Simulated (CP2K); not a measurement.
## Near-edge X-ray absorption of 2-chlorothiophene by TDDFT

Aim: the absorption lines of gas-phase 2-chlorothiophene (S L₂,₃ edge), atom by atom, and how they depend on functional, basis and the core-level correction.

Main program and level: CP2K 2026.2; linear-response TDDFT with core-valence separation, all-electron GAPW.

Most raw output is cut from this account.

## 1. Starting point

Bond lengths: Cl1–C2 1.717 Å, C2–C3 1.371 Å, C3–C4 1.428 Å, C4–C5 1.380 Å, C2–S6 1.693 Å, C5–S6 1.716 Å, C3–H7 1.083 Å, C4–H8 1.083 Å, C5–H9 1.082 Å. Angles: Cl1–C2–C3 126.6°, Cl1–C2–S6 119.8°, C3–C2–S6 113.5°, C2–C3–C4 111.2°, C2–C3–H7 124.0°, C4–C3–H7 124.9°, C3–C4–C5 112.0°, C3–C4–H8 124.6°, C5–C4–H8 123.4°, C4–C5–S6 111.9°, C4–C5–H9 127.9°, S6–C5–H9 120.1°, C2–S6–C5 91.4°.

## 2. Geometry

The start structure is a rough guess, built from the bonding pattern.

run.inp reads:

```
&GLOBAL
  PROJECT mol
  RUN_TYPE GEO_OPT
  PRINT_LEVEL LOW
  PREFERRED_DIAG_LIBRARY SCALAPACK
&END GLOBAL
&MOTION
  &GEO_OPT
    OPTIMIZER BFGS
    MAX_ITER 60
    MAX_FORCE 6.0E-4
    MAX_DR 6.0E-3
    RMS_DR 3.0E-3
  &END GEO_OPT
&END MOTION
&FORCE_EVAL
  &DFT
    BASIS_SET_FILE_NAME BASIS_MOLOPT_UZH
    POTENTIAL_FILE_NAME POTENTIAL_UZH
    CHARGE 0
    &MGRID
      CUTOFF 320
      REL_CUTOFF 40
    &END MGRID
    &SCF
      EPS_SCF 1.0E-6
      MAX_SCF 60
    &END SCF
    &XC
      &XC_FUNCTIONAL PBE
      &END XC_FUNCTIONAL
    &END XC
  &END DFT
  &SUBSYS
    &CELL
      ABC 13 13 13
      PERIODIC XYZ
    &END CELL
    &TOPOLOGY
      &CENTER_COORDINATES
      &END CENTER_COORDINATES
    &END TOPOLOGY
    &COORD
      Cl    2.885500    0.719100   -0.097100
      C     1.194300    0.430100   -0.026700
      C     0.567400   -0.786600   -0.113400
      C    -0.849800   -0.644300   -0.015400
      C    -1.227200    0.674000    0.140800
      S     0.125700    1.728500    0.168200
      H     1.087900   -1.727400   -0.239600
      H    -1.555500   -1.465300   -0.057200
      H    -2.228100    1.071800    0.240300
    &END COORD
    &KIND Cl
      BASIS_SET TZV2P-MOLOPT-PBE-GTH-q7
      POTENTIAL GTH-PBE-q7
    &END KIND
    &KIND C
      BASIS_SET TZV2P-MOLOPT-PBE-GTH-q4
      POTENTIAL GTH-PBE-q4
    &END KIND
    &KIND S
      BASIS_SET TZV2P-MOLOPT-PBE-GTH-q6
      POTENTIAL GTH-PBE-q6
    &END KIND
    &KIND H
      BASIS_SET TZV2P-MOLOPT-PBE-GTH-q1
      POTENTIAL GTH-PBE-q1
    &END KIND
  &END SUBSYS
&END FORCE_EVAL
```

Launch:

```sh
> OMP_NUM_THREADS=2 cp2k.psmp -i run.inp -o run.out
```

The job ended after 2.9 min (2 threads of Arm Neoverse V2, shared host; peak memory 1.1 GiB; 4.9 min of CPU time).

The optimisation converged. Bond lengths (Å): Cl1–C2 1.721, C2–C3 1.377, C2–S6 1.729, C3–C4 1.424, C4–C5 1.376, C5–S6 1.721, C–H 1.085 to 1.088.

## 3. S L₂,₃ edge, PBEh(45%), aug-pc-1

One atom of each bonding pattern is excited: S6 (bonded to 2 C).

run.inp reads:

```
&GLOBAL
  PROJECT mol
  RUN_TYPE ENERGY
  PRINT_LEVEL LOW
  PREFERRED_DIAG_LIBRARY SCALAPACK
&END GLOBAL
&FORCE_EVAL
  &DFT
    BASIS_SET_FILE_NAME EMSL_BASIS_SETS
    POTENTIAL_FILE_NAME POTENTIAL
    AUTO_BASIS RI_XAS MEDIUM
    CHARGE 0
    &MGRID
      CUTOFF 300
      REL_CUTOFF 50
      NGRIDS 5
    &END MGRID
    &QS
      METHOD GAPW
    &END QS
    &POISSON
      PERIODIC NONE
      PSOLVER WAVELET
    &END POISSON
    &SCF
      SCF_GUESS ATOMIC
      EPS_SCF 1.0E-07
      MAX_SCF 60
    &END SCF
    &RELATIVISTIC
      METHOD ZORA
      ZORA_TYPE MP
      TRANSFORMATION ATOM
    &END RELATIVISTIC
    &XC
      &XC_FUNCTIONAL
        &HYB_GGA_XC_PBEH
          _BETA 0.45
        &END HYB_GGA_XC_PBEH
      &END XC_FUNCTIONAL
      &HF
        FRACTION 0.45
        &MEMORY
          MAX_MEMORY 4800
        &END MEMORY
      &END HF
    &END XC
    &XAS_TDP
      &DONOR_STATES
        DEFINE_EXCITED BY_INDEX
        ATOM_LIST 6
        STATE_TYPES 2p
        N_SEARCH 14
        LOCALIZE
      &END DONOR_STATES
      TAMM_DANCOFF T
      N_EXCITED 16
      EXCITATIONS RCS_SINGLET
      EXCITATIONS RCS_TRIPLET
      SOC
      GRID S 150 200
      &KERNEL
        RI_REGION 3
        &XC_FUNCTIONAL
          &HYB_GGA_XC_PBEH
            _BETA 0.45
          &END HYB_GGA_XC_PBEH
        &END XC_FUNCTIONAL
        &EXACT_EXCHANGE
          FRACTION 0.45
        &END EXACT_EXCHANGE
      &END KERNEL
    &END XAS_TDP
    &LOCALIZE
    &END LOCALIZE
  &END DFT
  &SUBSYS
    &CELL
      ABC 14 14 14
      PERIODIC NONE
    &END CELL
    &TOPOLOGY
      &CENTER_COORDINATES
      &END CENTER_COORDINATES
    &END TOPOLOGY
    &COORD
      Cl    2.907873    0.710720   -0.100494
      C     1.212222    0.426116   -0.026509
      C     0.565937   -0.786328   -0.111374
      C    -0.846805   -0.636229   -0.013815
      C    -1.239743    0.673222    0.141397
      S     0.108396    1.742724    0.170460
      H     1.084958   -1.732344   -0.240076
      H    -1.547270   -1.467361   -0.058572
      H    -2.245568    1.069480    0.238983
    &END COORD
    &KIND Cl
      BASIS_SET aug-pc-1
      POTENTIAL ALL
    &END KIND
    &KIND C
      BASIS_SET aug-pc-1
      POTENTIAL ALL
    &END KIND
    &KIND S
      BASIS_SET aug-pc-1
      POTENTIAL ALL
    &END KIND
    &KIND H
      BASIS_SET aug-pc-1
      POTENTIAL ALL
    &END KIND
  &END SUBSYS
&END FORCE_EVAL
```

Run time: 1.8 min. Hardware: 2 threads; peak memory 2.1 GiB.

173 basis functions. The leading line of an atom is its first one with 35 % of the strongest within 2.5 eV of its lowest line over the strength cut. The first lines with a strength over 0.0003, states within 0.01 eV together:

| atom | energy (eV) | states | strength, one atom |
| --- | --- | --- | --- |
| S6 (bonded to 2 C) | 163.69 | 2 | 0.0019 |
|  | 163.77 | 3 | 0.0007 |
|  | 163.82 | 1 | 0.0004 |
|  | 163.96 | 2 | 0.0005 |
|  | 164.19 | 1 | 0.0018 |
|  | 164.82 | 1 | 0.0021 |
|  | 164.99 | 1 | 0.0009 |

Broadened with Gaussians of full width 0.5 eV, alike atoms added (oscillator strength per eV; rows of zeros left out):

| E (eV) | sum |
| --- | --- |
| 163.25 | 0.001 |
| 163.50 | 0.004 |
| 163.75 | 0.007 |
| 164.00 | 0.006 |
| 164.25 | 0.004 |
| 164.50 | 0.003 |
| 164.75 | 0.005 |
| 165.00 | 0.009 |
| 165.25 | 0.013 |
| 165.50 | 0.017 |
| 165.75 | 0.019 |
| 166.00 | 0.009 |
| 166.25 | 0.004 |
| 166.50 | 0.009 |
| 166.75 | 0.019 |
| 167.00 | 0.021 |
| 167.25 | 0.010 |
| 167.50 | 0.006 |
| 167.75 | 0.006 |
| 168.00 | 0.007 |
| 168.25 | 0.008 |
| 168.50 | 0.007 |
| 168.75 | 0.005 |
| 169.00 | 0.003 |
| 169.25 | 0.003 |
| 169.50 | 0.002 |
| 169.75 | 0.002 |
| 170.00 | 0.001 |
| 170.25 | 0.001 |

## 4. GW2X correction, S L₂,₃ edge

Changed: GW2X switched on. The orbitals of the earlier run with this functional and basis are copied in, so most of the SCF is skipped.

run.inp: that of step 3 with these lines changed.

```diff
@@ -25,3 +25,3 @@
     &SCF
-      SCF_GUESS ATOMIC
+      SCF_GUESS RESTART
       EPS_SCF 1.0E-07
@@ -72,2 +72,4 @@
       &END KERNEL
+      &GW2X
+      &END GW2X
     &END XAS_TDP
```

The job ended after 34 s (2 threads; peak memory 2.1 GiB; 54 s of CPU time).

The closing ENERGY line (-1013.805 Ha) differs from the SCF total energy (-1015.826 Ha); it is printed after the GW2X step and isn't used here.

The lowest line over the strength cut lies at 166.39 eV, against 163.69 eV (PBEh(45%), aug-pc-1).

Core ionisation energies at this level: S6 170.69/170.81/171.88 eV; the 2p½ level lies 1.13 eV above the 2p3/2 pair.

## 5. Another functional, S L₂,₃ edge

Changed: functional from PBEh(45%) to PBE0.

run.inp: that of step 3 with these lines changed.

```diff
@@ -37,3 +37,2 @@
         &HYB_GGA_XC_PBEH
-          _BETA 0.45
         &END HYB_GGA_XC_PBEH
@@ -41,3 +40,3 @@
       &HF
-        FRACTION 0.45
+        FRACTION 0.25
         &MEMORY
@@ -65,3 +64,2 @@
           &HYB_GGA_XC_PBEH
-            _BETA 0.45
           &END HYB_GGA_XC_PBEH
@@ -69,3 +67,3 @@
         &EXACT_EXCHANGE
-          FRACTION 0.45
+          FRACTION 0.25
         &END EXACT_EXCHANGE
```

The job ended after 99 s (2 threads; peak memory 2.1 GiB; 2.7 min of CPU time).

The lowest line over the strength cut lies at 159.69 eV, against 163.69 eV (PBEh(45%), aug-pc-1).

## 6. GW2X on another functional, S L₂,₃ edge

Changed: functional from PBEh(45%) to PBE0 and GW2X switched on. The orbitals of the earlier run with this functional and basis are copied in, so most of the SCF is skipped.

run.inp: that of step 3 with these lines changed.

```diff
@@ -25,3 +25,3 @@
     &SCF
-      SCF_GUESS ATOMIC
+      SCF_GUESS RESTART
       EPS_SCF 1.0E-07
@@ -37,3 +37,2 @@
         &HYB_GGA_XC_PBEH
-          _BETA 0.45
         &END HYB_GGA_XC_PBEH
@@ -41,3 +40,3 @@
       &HF
-        FRACTION 0.45
+        FRACTION 0.25
         &MEMORY
@@ -65,3 +64,2 @@
           &HYB_GGA_XC_PBEH
-            _BETA 0.45
           &END HYB_GGA_XC_PBEH
@@ -69,5 +67,7 @@
         &EXACT_EXCHANGE
-          FRACTION 0.45
+          FRACTION 0.25
         &END EXACT_EXCHANGE
       &END KERNEL
+      &GW2X
+      &END GW2X
     &END XAS_TDP
```

Run time: 32 s. Hardware: 2 threads; peak memory 2.1 GiB.

The closing ENERGY line (-1013.794 Ha) differs from the SCF total energy (-1015.767 Ha); it is printed after the GW2X step and isn't used here.

The lowest line over the strength cut lies at 167.68 eV, against 163.69 eV (PBEh(45%), aug-pc-1).

Core ionisation energies at this level: S6 170.63/170.75/171.80 eV; the 2p½ level lies 1.11 eV above the 2p3/2 pair.

## 7. Another basis, S L₂,₃ edge

Changed: basis from aug-pc-1 to pc-2.

run.inp: that of step 3 with these lines changed.

```diff
@@ -97,3 +97,3 @@
     &KIND Cl
-      BASIS_SET aug-pc-1
+      BASIS_SET pc-2
       POTENTIAL ALL
@@ -101,3 +101,3 @@
     &KIND C
-      BASIS_SET aug-pc-1
+      BASIS_SET pc-2
       POTENTIAL ALL
@@ -105,3 +105,3 @@
     &KIND S
-      BASIS_SET aug-pc-1
+      BASIS_SET pc-2
       POTENTIAL ALL
@@ -109,3 +109,3 @@
     &KIND H
-      BASIS_SET aug-pc-1
+      BASIS_SET pc-2
       POTENTIAL ALL
```

Elapsed: 1.8 min, on 2 threads; peak memory 2.9 GiB.

The lowest line over the strength cut lies at 163.51 eV, against 163.69 eV (PBEh(45%), aug-pc-1).

| atom | energy (eV) | states | strength, one atom |
| --- | --- | --- | --- |
| S6 (bonded to 2 C) | 163.51 | 1 | 0.0048 |
|  | 163.66 | 1 | 0.0016 |
|  | 163.71 | 3 | 0.0005 |
|  | 163.90 | 2 | 0.0010 |

## 8. Another input, S L₂,₃ edge

In this try the input is made faulty on purpose, to show what that does.

run.inp: that of step 3 with these lines changed.

```diff
@@ -25,3 +25,3 @@
     &SCF
-      SCF_GUESS ATOMIC
+      SCF_GUESS RESTART
       EPS_SCF 1.0E-07
@@ -56,3 +56,3 @@
       TAMM_DANCOFF T
-      N_EXCITED 16
+      N_EXCITED 2
       EXCITATIONS RCS_SINGLET
```

Wall time 25 s (2 threads); peak memory 2.1 GiB; 39 s of CPU time.

The input has a fault: far too few excited states. The lowest line over the strength cut lies at 163.69 eV, against 163.69 eV (PBEh(45%), aug-pc-1).

| atom | energy (eV) | states | strength, one atom |
| --- | --- | --- | --- |
| S6 (bonded to 2 C) | 163.69 | 2 | 0.0019 |
|  | 163.77 | 3 | 0.0007 |
|  | 163.82 | 1 | 0.0004 |
|  | 163.96 | 2 | 0.0005 |

## 9. The S L₂,₃ edge level by level

| level | exact exchange (%) | S6 (eV) |
| --- | --- | --- |
| PBE0 | 25 | 160.1 |
| PBEh(45%) | 45 | 163.8 |
| PBE0 + GW2X | 25 | 168.1 |
| PBEh(45%) + GW2X | 45 | 166.5 |

First maxima of the broadened partial spectra.

## 10. Outcome

- S L₂,₃ edge, leading lines, PBEh(45%) + GW2X: S6 168.00 eV

In words: Lines are vertical, at one geometry, with no vibrational structure. GW2X ionisation energies and lines can be off by 1 to 2 eV either way, and a good line position may hide errors that cancel. Rydberg lines, and the discretised continuum above threshold, depend on the basis and the box.

[Logs are printed without paths, hosts, clocks, repeated set-up lines and the standing remarks that a program may print on its own settings, such as how far it seeks lower states.]

[Hosts, paths, dates, database ids (printed as entryN), source tags and the programs' standing remarks are cut or masked in the printed files.]
